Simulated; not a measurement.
# Simulated STM of Ni(111)-c(4x2)-Se, fcc site

Wanted: filled- and empty-state images of Ni(111)-c(4x2)-Se, fcc site.

Main program and level: unnamed code; plane-wave DFT, PBE-D3(BJ), built-in PAW, in the first sound run; inputs show where later runs differ.

## 1. The starting structure

The cell holds 17 atoms: 16 Ni and 1 Se. Its edges and angles: a = 4.978 Å, b = 4.311 Å, c = 25.128 Å, α = 90.0°, β = 90.0°, γ = 90.0°. Vacuum lies along c.

## 2. Relaxation

The structure is relaxed first, because levels and dipoles at a surface follow the positions of the outer atoms.

input.yaml reads:

```yaml
crystal:
  lattice:
    - [4.9780317396, 0.0, 0.0]
    - [0.0, 4.3111019473, 0.0]
    - [0.0, 0.0, 25.1282413328]
  atoms:
    - { symbol: Ni, position: [0.0, 0.0, 0.3382648188], spin: 0.7 }
    - { symbol: Ni, position: [0.25, 0.5, 0.3382648188], spin: 0.7 }
    - { symbol: Ni, position: [0.5, 0.0, 0.3382648188], spin: 0.7 }
    - { symbol: Ni, position: [0.75, 0.5, 0.3382648188], spin: 0.7 }
    - { symbol: Ni, position: [0.0, 0.66666667, 0.4191408705], spin: 0.7 }
    - { symbol: Ni, position: [0.25, 0.16666667, 0.4191408705], spin: 0.7 }
    - { symbol: Ni, position: [0.5, 0.66666667, 0.4191408705], spin: 0.7 }
    - { symbol: Ni, position: [0.75, 0.16666667, 0.4191408705], spin: 0.7 }
    - { symbol: Ni, position: [0.0, 0.33333333, 0.5000169223], spin: 0.7 }
    - { symbol: Ni, position: [0.25, 0.83333333, 0.5000169223], spin: 0.7 }
    - { symbol: Ni, position: [0.5, 0.33333333, 0.5000169223], spin: 0.7 }
    - { symbol: Ni, position: [0.75, 0.83333333, 0.5000169223], spin: 0.7 }
    - { symbol: Ni, position: [0.0, 0.0, 0.5808929741], spin: 0.7 }
    - { symbol: Ni, position: [0.25, 0.5, 0.5808929741], spin: 0.7 }
    - { symbol: Ni, position: [0.5, 0.0, 0.5808929741], spin: 0.7 }
    - { symbol: Ni, position: [0.75, 0.5, 0.5808929741], spin: 0.7 }
    - { symbol: Se, position: [0.25, 0.1666666667, 0.6617351812] }
magnetization:
  spin_polarized: true
kpoints:
  mp_grid: { grid: [6, 7, 1] }
hamiltonian:
  xc: pbe
  dispersion: d3bj
scf:
  occupations: { method: fermi_dirac, width: 0.1 }
  convergence: { dr2_threshold: 1.0e-08 }
efield:
  axis: 3
  dipole_correction: true
  ramp_position: 0.97
  ramp_width: 0.06
relax:
  f_tol: 0.015
  max_steps: 90
  constraints: [{ sites: [0, 1, 2, 3, 4, 5, 6, 7] }]
output:
  write_potential: true
  write_density: true
  volumetric_format: npy
```

Launch:

```
> dft run input.yaml --threads 8 --pin off --max-ram 12288MiB --backend cpu --events-out ev --progress --plain --runs-dir out
```

Planned after this: band densities for the images; another functional: hamiltonian.xc = "lda"; another functional: hamiltonian.xc = "r2scan"; the same run with other settings. Settings of the main run: cutoff 420 eV, 12×14×1 k-mesh, Fermi-Dirac occupations, smearing width 0.05 eV, collinear spin, surface Ni(111)-c(4x2)-Se, fcc site, biases (-0.2, -0.7, -1.5, 0.2, 0.7, 1.5) V, heights (3, 5) Å, PAW set soft 2, starting moments on Ni, summing to 11.2 μB.

Q: Predict the filled states, sample bias -0.7 V, setpoint the mean density at 5 Å; and empty states, sample bias +0.7 V, setpoint the mean density at 5 Å.

The bright spots lie over Se in the filled states and over Se in the empty states, with corrugations from 0.44 to 1.2 Å. Between 3 and 5 Å the density falls as exp(−2κz) with κ from 1.15 to 1.32 Å⁻¹, so the current drops by a factor of 9.9 to 14 per ångström. A spin-polarised tip changes the corrugation; over all biases run the largest change is from 1.1 to 1.3 Å.

- work function: 4.94 eV
- filled states, sample bias -0.2 V, setpoint the mean density at 3 Å: corrugation 1.1 Å, highest over Se
- filled states, sample bias -0.2 V, setpoint the mean density at 5 Å: corrugation 0.47 Å, highest over Se
- filled states, sample bias -0.7 V, setpoint the mean density at 3 Å: corrugation 1.1 Å, highest over Se
- filled states, sample bias -0.7 V, setpoint the mean density at 5 Å: corrugation 0.44 Å, highest over Se
- filled states, sample bias -1.5 V, setpoint the mean density at 3 Å: corrugation 1.1 Å, highest over Se
- filled states, sample bias -1.5 V, setpoint the mean density at 5 Å: corrugation 0.48 Å, highest over Se
- empty states, sample bias +0.2 V, setpoint the mean density at 3 Å: corrugation 1.1 Å, highest over Se
- empty states, sample bias +0.2 V, setpoint the mean density at 5 Å: corrugation 0.45 Å, highest over Se
- empty states, sample bias +0.7 V, setpoint the mean density at 3 Å: corrugation 1.2 Å, highest over Se
- empty states, sample bias +0.7 V, setpoint the mean density at 5 Å: corrugation 0.44 Å, highest over Se
- empty states, sample bias +1.5 V, setpoint the mean density at 3 Å: corrugation 1.2 Å, highest over Se
- empty states, sample bias +1.5 V, setpoint the mean density at 5 Å: corrugation 0.48 Å, highest over Se

The Tersoff-Hamann model takes an s-wave tip and leaves out forces between tip and sample. The in-plane cell was held at the value typed in, not relaxed. The magnetic order is the one reached from the typed start; other orders were not compared. Spin-orbit coupling is left out.

Wall times in the study that this comes from, which may hold more runs than are used here (Ni16Se, 17 atoms), all on 8 threads of Arm Neoverse V1, shared host:

| run | level | k-mesh | cutoff | wall time |
| --- | --- | --- | --- | --- |
| relaxation of atoms | PBE-D3(BJ), spin-polarised | 6×7×1 | 420 eV | 10 min |
| SCF and DOS | PBE-D3(BJ), spin-polarised | 12×14×1 | 420 eV | 9.9 min |
| SCF | LDA, spin-polarised | 12×14×1 | 420 eV | 12 min |
| SCF | r2SCAN, spin-polarised | 12×14×1 | 500 eV | 38 min |
| SCF (altered settings) | PBE-D3(BJ), spin-polarised | 3×4×1 | 420 eV | 58 s |

[Logs are printed without paths, hosts, clocks, repeated set-up lines and the standing remarks that a program may print on its own settings, such as how far it seeks lower states.]

[Hosts, paths, dates, database ids (printed as entryN), source tags and the programs' standing remarks are cut or masked in the printed files.]
